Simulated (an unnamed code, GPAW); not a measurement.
# Cutoff, mesh and smearing for I/Ta(110)

Aim: the settings at which the work function of I/Ta(110) stops moving.

Calculated with GPAW 26.7.0 and the unnamed code; unnamed-code plane waves; slab in vacuum with a dipole correction, relaxation; PAW set soft_1, in the first sound run; inputs show where later runs differ.

### 1. Starting point

The cell holds 17 atoms: 16 Ta and 1 I. Its edges and angles: a = 5.733 Å, b = 5.733 Å, c = 25.812 Å, α = 90.0°, β = 90.0°, γ = 70.5°. Vacuum lies along c.

### 2. Relaxation

The atoms are relaxed first, since the surface dipole, and with it the work function, follows the positions of the outer layers. The lowest 8 atoms are held at bulk positions and keep their forces.

The input, input.yaml:

```yaml
crystal:
  lattice:
    - [4.6810468915, -3.31, 0.0]
    - [4.6810468915, 3.31, 0.0]
    - [0.0, 0.0, 25.812225323]
  atoms:
    - { symbol: Ta, position: [0.0, 0.0, 0.3099306588] }
    - { symbol: Ta, position: [0.25, 0.25, 0.4006056555] }
    - { symbol: Ta, position: [0.0, 0.0, 0.4912806522] }
    - { symbol: Ta, position: [0.25, 0.25, 0.5819556489] }
    - { symbol: Ta, position: [0.0, 0.5, 0.3099306588] }
    - { symbol: Ta, position: [0.25, 0.75, 0.4006056555] }
    - { symbol: Ta, position: [0.0, 0.5, 0.4912806522] }
    - { symbol: Ta, position: [0.25, 0.75, 0.5819556489] }
    - { symbol: Ta, position: [0.5, 0.0, 0.3099306588] }
    - { symbol: Ta, position: [0.75, 0.25, 0.4006056555] }
    - { symbol: Ta, position: [0.5, 0.0, 0.4912806522] }
    - { symbol: Ta, position: [0.75, 0.25, 0.5819556489] }
    - { symbol: Ta, position: [0.5, 0.5, 0.3099306588] }
    - { symbol: Ta, position: [0.75, 0.75, 0.4006056555] }
    - { symbol: Ta, position: [0.5, 0.5, 0.4912806522] }
    - { symbol: Ta, position: [0.75, 0.75, 0.5819556489] }
    - { symbol: I, position: [0.0, 0.0, 0.6900693412] }
kpoints:
  mp_grid: { grid: [6, 6, 1] }
hamiltonian:
  xc: pbe
  pseudopotentials: { kind: paw, paw: { folder: soft_1 } }
scf:
  occupations: { method: fermi_dirac, width: 0.1 }
efield:
  axis: 3
  dipole_correction: true
  ramp_width: 0.05
relax:
  f_tol: 0.02
  max_steps: 60
  constraints: [{ sites: [0, 1, 4, 5, 8, 9, 12, 13] }]
output:
  write_potential: true
  write_density: true
  volumetric_format: npy
```

The run is started by

```console
> dft run input.yaml --threads 4 --pin off --max-ram 8192MiB --backend cpu --events-out ev --progress --plain --runs-dir out
```

Numbers of over 12 decimals in the logs are rounded to 6 here.

Log:

```text
Engine: dft, aarch64-unknown-linux-gnu
Pseudopotentials: kind: paw
Pseudopotential: Ta, paw, valence charge 13, recommended cutoff 420 eV (normal), soft_1/Ta.paw
Pseudopotential: I, paw, valence charge 17, recommended cutoff 420 eV (normal), soft_1/I.paw
Functional definition: PBE
  parameter kappa = 0.804
  parameter beta = 0.066725
  exchange = pbe_x(kappa = kappa, mu = beta*pi^2/3)
  correlation = pbe_c(beta = beta)
Crystal: 17 atoms, lattice volume = 799.883 Å³
Basis set: ecut = 420 eV, 15663 PW (Γ), exchange–correlation on 80×80×360 points (8 copies of the dense FFT grid, shifted against one another)
Bands: 135, of which v1, the nominal top of the filled ones, is band 113 counted from 1 (112 counted from 0)
Symmetry: 4 space group operations
Space group: Cmm2 (ITA 35), of the structure as read, at distance tolerance 9.3e-5 Å
k-points: 13 of 36
Non-local potential: Ta, projectors of the file, l = 0: 3, l = 1: 2, l = 2: 2, l = 3: 1
Non-local potential: I, projectors of the file, l = 0: 2, l = 1: 2, l = 2: 2, l = 3: 1
PAW form: soft (Blöchl's): semilocal exchange-correlation on the pseudo side does not see the compensation charge
PAW one-centre angular grid: Ta, 590 points (default); XC on 64 Gauss nodes
PAW one-centre angular grid: I, 590 points (default); XC on 64 Gauss nodes
Initial density: superposition of atomic densities (neutral atoms: chi_scale 0, normalization atom)
Initial wavefunctions: pseudopotential atomic-orbital guess
Functional: x = pbe(κ = 0.804, μ = 0.219515), c = pbe(β = 0.066725)
SCF iter   1: F=—  HF=-166449.154351 eV  |F-HF|=—  |Δ(HF+E_count)|=         —  Δρ=3.97e-2  dr2=1.85e2  ethr=3.10e-3  p=0.000 e·Å  D=1.76e-7 V/Å  ΔV_dip=-0.00 eV  dr2_dipole=9.03e-1  V_vac-E_F(+/−)=7.30/7.30 eV  ⟨swp⟩=8.6  Hψ=8293  notcnv=0
efield: sawtooth ramp at fractional position 0.9750 (placed from the atoms, in the widest stretch of the axis that holds none; the zero of the levels goes with the place), width 0.0500; the density the first Hamiltonian is built on has a dipole p = 0.000 e·Å; the dipole correction subtracts the counter field D = 1.76e-7 V/Å, which shifts the + side's vacuum level by -0.00 eV against the − side's; the planar-averaged density in the ramp window peaks in size at 3.3e-6 e/Å³
preconditioner: auto → LDOS  [metal: Δε(μ)=0.003 eV  Ē_g=4.371 eV  σ=0.100 eV  W_gap=0.01  n_scr=126 (ndim 8)  ℏωp=12.2 eV  f_vac=0.515  D(μ)=14.95/eV (n_scr^D=80)  β→1.0]
SCF iter   2: F=—  HF=-166440.706111 eV  |F-HF|=—  |Δ(HF+E_count)|=    8.45e0  Δρ=2.82e-2  dr2=8.68e1  ethr=3.10e-3  p=0.002 e·Å  D=3.48e-4 V/Å  ΔV_dip=-0.01 eV  dr2_dipole=2.28e-1  V_vac-E_F(+/−)=4.14/4.15 eV  ⟨swp⟩=7.4  Hψ=5134  notcnv=0  defer=4
SCF iter   3: F=—  HF=-166437.700172 eV  |F-HF|=—  |Δ(HF+E_count)|=    3.01e0  Δρ=5.61e-3  dr2=2.45e0  ethr=3.10e-3  p=0.050 e·Å  D=1.13e-2 V/Å  ΔV_dip=-0.29 eV  dr2_dipole=1.21e-1  V_vac-E_F(+/−)=4.96/5.25 eV  ⟨swp⟩=5.5  Hψ=4135  notcnv=0  defer=6
SCF iter   4: F=—  HF=-166437.611677 eV  |F-HF|=—  |Δ(HF+E_count)|=   8.85e-2  Δρ=1.80e-3  dr2=5.74e-2  ethr=1.09e-3  p=0.042 e·Å  D=9.48e-3 V/Å  ΔV_dip=-0.24 eV  dr2_dipole=6.47e-4  V_vac-E_F(+/−)=4.69/4.93 eV  ⟨swp⟩=2.5  Hψ=2261  notcnv=0  defer=6
SCF iter   5: F=—  HF=-166437.607879 eV  |F-HF|=—  |Δ(HF+E_count)|=   3.80e-3  Δρ=9.12e-4  dr2=3.76e-2  ethr=2.55e-5  p=0.044 e·Å  D=9.90e-3 V/Å  ΔV_dip=-0.26 eV  dr2_dipole=1.55e-5  V_vac-E_F(+/−)=4.56/4.82 eV  ⟨swp⟩=2.2  Hψ=3157  notcnv=0  defer=7
SCF iter   6: F=—  HF=-166437.606615 eV  |F-HF|=—  |Δ(HF+E_count)|=   1.26e-3  Δρ=3.52e-4  dr2=4.47e-3  ethr=1.67e-5  p=0.039 e·Å  D=8.90e-3 V/Å  ΔV_dip=-0.23 eV  dr2_dipole=4.82e-5  V_vac-E_F(+/−)=4.57/4.80 eV  ⟨swp⟩=2.0  Hψ=2931  notcnv=0  defer=7
SCF iter   7: F=—  HF=-166437.606143 eV  |F-HF|=—  |Δ(HF+E_count)|=   4.72e-4  Δρ=1.14e-4  dr2=1.12e-4  ethr=1.99e-6  p=0.040 e·Å  D=8.95e-3 V/Å  ΔV_dip=-0.23 eV  dr2_dipole=2.18e-6  V_vac-E_F(+/−)=4.56/4.79 eV  ⟨swp⟩=2.1  Hψ=3071  notcnv=0  defer=7
SCF iter   8: F=—  HF=-166437.606203 eV  |F-HF|=—  |Δ(HF+E_count)|=   6.07e-5  Δρ=3.84e-5  dr2=2.52e-5  ethr=4.97e-8  p=0.038 e·Å  D=8.49e-3 V/Å  ΔV_dip=-0.22 eV  dr2_dipole=3.07e-6  V_vac-E_F(+/−)=4.57/4.78 eV  ⟨swp⟩=3.0  Hψ=3668  notcnv=0  defer=7
SCF iter   9: F=-166437.606206 eV  HF=-166437.606210 eV  |F-HF|=3.92e-6  |Δ(HF+E_count)|=   6.39e-6  Δρ=1.42e-5  dr2=6.92e-6  ethr=4.44e-9  p=0.037 e·Å  D=8.47e-3 V/Å  ΔV_dip=-0.22 eV  dr2_dipole=2.36e-7  V_vac-E_F(+/−)=4.56/4.78 eV  ⟨swp⟩=13.3  Hψ=17809  notcnv=0
SCF 1 converged in 9 iterations: F = -166437.606206 eV  dr2 = 6.92e-6
  greatest PAW one-centre occupation: 0.999 electrons in one spin orbital (limit 2), on the Ta atom at site 13 (counted from 0), in its partial waves of l = 0
relax step   1: F+E_penalty+E_count = -166437.60620597 eV  Δ(F+E_penalty+E_count) = +0.000e0 eV  max|allowed force component| = 1.617e0 eV/Å  Δτ_max = 0.0000 Å  (9 SCF iters, dr2 threshold 1.00e-5 eV, accepted)
Initial density: handed on by an earlier stage of this run
Initial wavefunctions: those handed on with the density
iter 1 solved again at ethr=5.11e-4 eV; its pass at ethr=3.10e-3 eV (dr2=1.15e0 eV) is discarded
SCF iter   1: F=—  HF=-166438.124188 eV  |F-HF|=—  |Δ(HF+E_count)|=         —  Δρ=5.53e-3  dr2=1.47e0  ethr=5.11e-4  p=0.037 e·Å  D=8.47e-3 V/Å  ΔV_dip=-0.22 eV  dr2_dipole=1.32e-1  V_vac-E_F(+/−)=4.57/4.79 eV  ⟨swp⟩=1.6  Hψ=5585  notcnv=0  defer=10
efield: sawtooth ramp at fractional position 0.9750 (handed on by an earlier solve), width 0.0500; the density the first Hamiltonian is built on has a dipole p = 0.037 e·Å; the dipole correction subtracts the counter field D = 8.47e-3 V/Å, which shifts the + side's vacuum level by -0.22 eV against the − side's; the planar-averaged density in the ramp window peaks in size at 1.3e-6 e/Å³
eigensolver tolerance schedule calibrated: the retry pair's looser diagonalisation under-reported the residual by θ = 0.22 (0.28/decade); ethr = c·dr2/N_el runs at the constant in force after the calibration composes with the one it found (an armed cap, an earlier calibration), c = 1.3e-2
preconditioner: auto → LDOS  [metal: Δε(μ)=0.015 eV  Ē_g=4.028 eV  σ=0.100 eV  W_gap=0.04  n_scr=126 (ndim 8)  ℏωp=12.2 eV  f_vac=0.522  D(μ)=22.59/eV (n_scr^D=142)  β→1.0]
SCF iter   2: F=—  HF=-166438.034817 eV  |F-HF|=—  |Δ(HF+E_count)|=   8.94e-2  Δρ=3.03e-3  dr2=1.79e-1  ethr=8.59e-5  p=0.119 e·Å  D=2.69e-2 V/Å  ΔV_dip=-0.69 eV  dr2_dipole=1.36e-2  V_vac-E_F(+/−)=4.09/4.79 eV  ⟨swp⟩=3.7  Hψ=4015  notcnv=0  defer=10
[...]
relax step   4: F+E_penalty+E_count = -166438.32793325 eV  Δ(F+E_penalty+E_count) = -9.384e-2 eV  max|allowed force component| = 8.411e-2 eV/Å  Δτ_max = 0.1949 Å  (5 SCF iters, dr2 threshold 1.00e-4 eV, accepted)
[...]
relax step   5: F+E_penalty+E_count = -166438.33162401 eV  Δ(F+E_penalty+E_count) = -3.691e-3 eV  max|allowed force component| = 4.543e-2 eV/Å  Δτ_max = 0.0516 Å  (7 SCF iters, dr2 threshold 4.42e-7 eV, accepted)
SCF iter   1: F=—  HF=-166438.336722 eV  |F-HF|=—  |Δ(HF+E_count)|=         —  Δρ=9.89e-4  dr2=7.53e-2  ethr=3.61e-4  p=0.163 e·Å  D=3.69e-2 V/Å  ΔV_dip=-0.95 eV  dr2_dipole=7.42e-3  V_vac-E_F(+/−)=3.85/4.80 eV  ⟨swp⟩=2.5  Hψ=2553  notcnv=0  defer=8
efield: sawtooth ramp at fractional position 0.9750 (handed on by an earlier solve), width 0.0500; the density the first Hamiltonian is built on has a dipole p = 0.163 e·Å; the dipole correction subtracts the counter field D = 3.69e-2 V/Å, which shifts the + side's vacuum level by -0.95 eV against the − side's; the planar-averaged density in the ramp window peaks in size at 3.0e-6 e/Å³
preconditioner: auto → LDOS  [metal: Δε(μ)=0.021 eV  Ē_g=4.160 eV  σ=0.100 eV  W_gap=0.05  n_scr=126 (ndim 8)  ℏωp=12.2 eV  f_vac=0.530  D(μ)=21.56/eV (n_scr^D=126)  β→1.0]
SCF iter   2: F=—  HF=-166438.334139 eV  |F-HF|=—  |Δ(HF+E_count)|=   2.58e-3  Δρ=2.65e-4  dr2=2.42e-3  ethr=3.35e-5  p=0.164 e·Å  D=3.70e-2 V/Å  ΔV_dip=-0.96 eV  dr2_dipole=4.53e-4  V_vac-E_F(+/−)=3.85/4.80 eV  ⟨swp⟩=1.1  Hψ=2029  notcnv=0  defer=7
SCF iter   3: F=—  HF=-166438.334065 eV  |F-HF|=—  |Δ(HF+E_count)|=   7.41e-5  Δρ=1.53e-4  dr2=6.31e-4  ethr=1.08e-6  p=0.162 e·Å  D=3.67e-2 V/Å  ΔV_dip=-0.95 eV  dr2_dipole=5.11e-6  V_vac-E_F(+/−)=3.85/4.80 eV  ⟨swp⟩=2.8  Hψ=3189  notcnv=0  defer=7
SCF iter   4: F=—  HF=-166438.333983 eV  |F-HF|=—  |Δ(HF+E_count)|=   8.23e-5  Δρ=3.05e-5  dr2=1.68e-5  ethr=2.81e-7  p=0.163 e·Å  D=3.69e-2 V/Å  ΔV_dip=-0.95 eV  dr2_dipole=7.52e-8  V_vac-E_F(+/−)=3.85/4.80 eV  ⟨swp⟩=2.0  Hψ=3012  notcnv=0  defer=7
SCF iter   5: F=—  HF=-166438.333521 eV  |F-HF|=—  |Δ(HF+E_count)|=   4.62e-4  Δρ=8.74e-6  dr2=8.75e-7  ethr=7.48e-9  p=0.163 e·Å  D=3.68e-2 V/Å  ΔV_dip=-0.95 eV  dr2_dipole=3.88e-10  V_vac-E_F(+/−)=3.85/4.80 eV  ⟨swp⟩=3.0  Hψ=3481  notcnv=0  defer=7
SCF iter   6: F=—  HF=-166438.333522 eV  |F-HF|=—  |Δ(HF+E_count)|=   1.09e-6  Δρ=3.20e-6  dr2=1.29e-7  ethr=4.44e-11  p=0.163 e·Å  D=3.68e-2 V/Å  ΔV_dip=-0.95 eV  dr2_dipole=1.15e-9  V_vac-E_F(+/−)=3.85/4.80 eV  ⟨swp⟩=12.2  Hψ=14875  notcnv=0
SCF iter   7: F=-166438.333522 eV  HF=-166438.333522 eV  |F-HF|=9.34e-9  |Δ(HF+E_count)|=   1.47e-7  Δρ=9.81e-7  dr2=2.14e-8  ethr=4.44e-11  p=0.163 e·Å  D=3.68e-2 V/Å  ΔV_dip=-0.95 eV  dr2_dipole=5.94e-9  V_vac-E_F(+/−)=3.85/4.80 eV  ⟨swp⟩=11.0  Hψ=13336  notcnv=0
SCF 6 converged in 7 iterations: F = -166438.333522 eV  dr2 = 2.14e-8
relax step   6: F+E_penalty+E_count = -166438.33352176 eV  Δ(F+E_penalty+E_count) = -1.898e-3 eV  max|allowed force component| = 8.578e-3 eV/Å  Δτ_max = 0.0177 Å  (7 SCF iters, accepted)
NSCF: frozen V_eff on 13 k-points
the band table was solved once a step of the walk had ended and its energy, with any forces and stress, was formed, with the checks that follow a solve (8714 applications of the Hamiltonian). They found nothing against the state; the energy, forces and stress were not computed again (output.eigenvalues in the input reference)
WARN: The output density's exchange-correlation potential varies sharply where the density is thin. Do not read a vacuum level from v_tot or v_xc, or from such a field of the output density. On a cell that repeats whose density bears no net charge and no dipole along the vacuum's axis use v_es (v_loc + v_h of the components); under efield.dipole_correction with no amplitude use v_es + v_field, which holds any externa [...]
SCF converged after 7 iterations
Free energy (F): -166438.333522 eV
Harris-Foulkes:  -166438.333522 eV  (|F-HF|=9.34e-9)
Internal energy: -166437.631295 eV  (E = F + TS)
E sigma→0 (E₀):  -166437.982409 eV
Entropy (-TS):   -0.702226 eV (-41.307 meV/atom)
Fermi energy:    4.662439 eV
Dipole field:    D = 0.036886 V/Å  (p = 0.163054 e·Å, saw-weighted, corrected)
Work function:   Φ+ = 3.8481 eV   Φ− = 4.8002 eV
Levels:          The Fermi level and band energies are counted from a zero that moves with the ramp; work functions are not
--- Per-component energies (eV) ---
  E_band       = -5027.029112
  E_kinetic    = 6435.794170
  E_local      = -244978.866837  (includes V_loc(G=0)·N_el)
  E_nonlocal   = -61.503522
  E_hartree    = 119688.153484
  E_xc         = -5235.224628
  E_vxc        = -3832.284422  (∫ρ·V_xc dr)
  E_paw        = -137655.879880  (= ΣΔE_a)
  E_vpaw       = -1974.575661  (= ΣTr[D̂ρ^β])
  E_aug_tail   = -0.000995  (compensation charges beyond the density's cutoff)
  E_efield     = 0.003007  (sawtooth field / dipole correction)
  E_vefield    = 8.138087  (∫n·V_field dr)
  E_ewald      = 95369.893907
  E_smearing   = -0.702226  (= −TS)
  E_closure    = -0.000000  (closes the sum)
  Σ components = -166438.333522   (vs F -166438.333522, Δ=0.00e0)
--- Forces (eV/Å), atoms counted from 1 ---
  atom   1  Ta     0.00000000     0.00000000     0.43268485
  atom   2  Ta     0.00610740     0.00000000    -0.32593310
  atom   3  Ta     0.00000000     0.00000000    -0.00122988
  atom   4  Ta     0.00605715     0.00000000     0.00084208
  atom   5  Ta     0.00000000     0.00000000     0.37831178
  atom   6  Ta     0.00000000     0.07929314    -0.44371029
  atom   7  Ta     0.00000000     0.00000000    -0.00788372
  atom   8  Ta     0.00000000     0.00400536     0.00521603
  atom   9  Ta     0.00000000     0.00000000     0.37831178
  atom  10  Ta     0.00000000    -0.07929314    -0.44371029
  atom  11  Ta     0.00000000     0.00000000    -0.00788372
  atom  12  Ta     0.00000000    -0.00400536     0.00521603
  atom  13  Ta     0.00000000     0.00000000     0.36126622
  atom  14  Ta    -0.00610740     0.00000000    -0.32593310
  atom  15  Ta     0.00000000     0.00000000     0.00209608
  atom  16  Ta    -0.00605715     0.00000000     0.00084208
  atom  17  I      0.00000000     0.00000000    -0.00857773
  max |Σ_I F_I| component: 7.49e-5 eV/Å
--- Band table (eV; the first three rows and the last of 13) ---
  k-point 0: bands = [... 109 lower, 4.8500, 4.8698, 5.0621, 5.0999, 5.1881, 5.7096, 5.7456, 5.8107, ... 18 higher]
  k-point 1: bands = [... 109 lower, 4.6359, 4.7088, 4.8880, 4.9836, 5.2400, 5.3369, 5.4473, 5.4877, ... 18 higher]
  k-point 2: bands = [... 109 lower, 4.3662, 4.4190, 4.4762, 4.5857, 4.6069, 4.6743, 4.7915, 4.8379, ... 18 higher]
  k-point 12: bands = [... 109 lower, 4.4968, 4.7635, 4.7818, 4.8142, 4.8151, 4.9863, 4.9997, 5.0429, ... 18 higher]
--- Relaxed structure (6 steps of the walk, 6 accepted, 0 SCFs on fresh bases) ---
  F+E_penalty+E_count = -166438.33352176 eV   max|allowed force component| = 8.578e-3 eV/Å
  atoms:
    - { symbol: Ta, position: [0.0, 0.0, 0.3099306588] }
    - { symbol: Ta, position: [0.25, 0.25, 0.400606] }
    - { symbol: Ta, position: [0.0, 0.0, 0.492947] }
    - { symbol: Ta, position: [0.249484, 0.249484, 0.578907] }
    - { symbol: Ta, position: [0.0, 0.5, 0.3099306588] }
    - { symbol: Ta, position: [0.250000, 0.75, 0.400606] }
    - { symbol: Ta, position: [0.0, 0.5, 0.491403] }
    - { symbol: Ta, position: [0.273394, 0.726606, 0.580484] }
    - { symbol: Ta, position: [0.5, 0.0, 0.3099306588] }
    - { symbol: Ta, position: [0.75, 0.250000, 0.400606] }
    - { symbol: Ta, position: [0.5, 0.0, 0.491403] }
    - { symbol: Ta, position: [0.726606, 0.273394, 0.580484] }
    - { symbol: Ta, position: [0.5, 0.5, 0.3099306588] }
    - { symbol: Ta, position: [0.75, 0.75, 0.400606] }
    - { symbol: Ta, position: [0.5, 0.5, 0.489006] }
    - { symbol: Ta, position: [0.750516, 0.750516, 0.578907] }
    - { symbol: I, position: [0.0, 0.0, 0.666181] }
```

The job ended after 4.6 min (4 threads of Arm Neoverse V1, shared host; peak memory 2.6 GiB; 18 min of CPU time).

Relaxation path:

```
step  energy less that of the first step (eV)  largest force component (eV/Å)
   1                                   0.0000                          1.6172
   2                                  -0.3975                          1.3764
   3                                  -0.6279                          0.6820
   4                                  -0.7217                          0.0841
   5                                  -0.7254                          0.0454
   6                                  -0.7273                          0.0086
```

The run keeps the 4 symmetry operations that it works with, so distortions that break them were not tested.

The atoms that moved most (Å):

```
atom      dx      dy      dz  length
 I17   0.000   0.000  -0.617   0.617
 Ta8   0.000  -0.155  -0.038   0.159
Ta12   0.000   0.155  -0.038   0.159
Ta16   0.005   0.000  -0.079   0.079
 Ta4  -0.005   0.000  -0.079   0.079
Ta15   0.000   0.000  -0.059   0.059
 Ta3   0.000   0.000   0.043   0.043
```

Final coordinates:

```cif
data_structure
_symmetry_space_group_name_H-M 'P 1'
_symmetry_Int_Tables_number 1
_cell_length_a 5.7331
_cell_length_b 5.7331
_cell_length_c 25.8122
_cell_angle_alpha 90.000
_cell_angle_beta 90.000
_cell_angle_gamma 70.529
_cell_volume 799.88
loop_
_atom_site_label
_atom_site_type_symbol
_atom_site_fract_x
_atom_site_fract_y
_atom_site_fract_z
_atom_site_occupancy
Ta1 Ta 0.00000 0.00000 0.30993 1
Ta2 Ta 0.25000 0.25000 0.40061 1
Ta3 Ta 0.00000 0.00000 0.49295 1
Ta4 Ta 0.24948 0.24948 0.57891 1
Ta5 Ta 0.00000 0.50000 0.30993 1
Ta6 Ta 0.25000 0.75000 0.40061 1
Ta7 Ta 0.00000 0.50000 0.49140 1
Ta8 Ta 0.27339 0.72661 0.58048 1
Ta9 Ta 0.50000 0.00000 0.30993 1
Ta10 Ta 0.75000 0.25000 0.40061 1
Ta11 Ta 0.50000 0.00000 0.49140 1
Ta12 Ta 0.72661 0.27339 0.58048 1
Ta13 Ta 0.50000 0.50000 0.30993 1
Ta14 Ta 0.75000 0.75000 0.40061 1
Ta15 Ta 0.50000 0.50000 0.48901 1
Ta16 Ta 0.75052 0.75052 0.57891 1
I17 I 0.00000 0.00000 0.66618 1
```

This step gave:

```
free energy             : -166438.3335 eV
smearing term TS        : 0.7022 eV
symmetry operations     : 4
upper work function     : 3.848 eV
lower work function     : 4.800 eV
dipole along the normal : 0.1631 e·Å
dipole field            : 0.03689 V/Å
vacuum level above      : 8.511 eV
vacuum level below      : 9.463 eV
```

(Part 1 of 3 ends here.)

[Logs are printed without paths, hosts, clocks, repeated set-up lines and the standing remarks that a program may print on its own settings, such as how far it seeks lower states.]

[Hosts, paths, dates, database ids (printed as entryN), source tags and the programs' standing remarks are cut or masked in the printed files.]
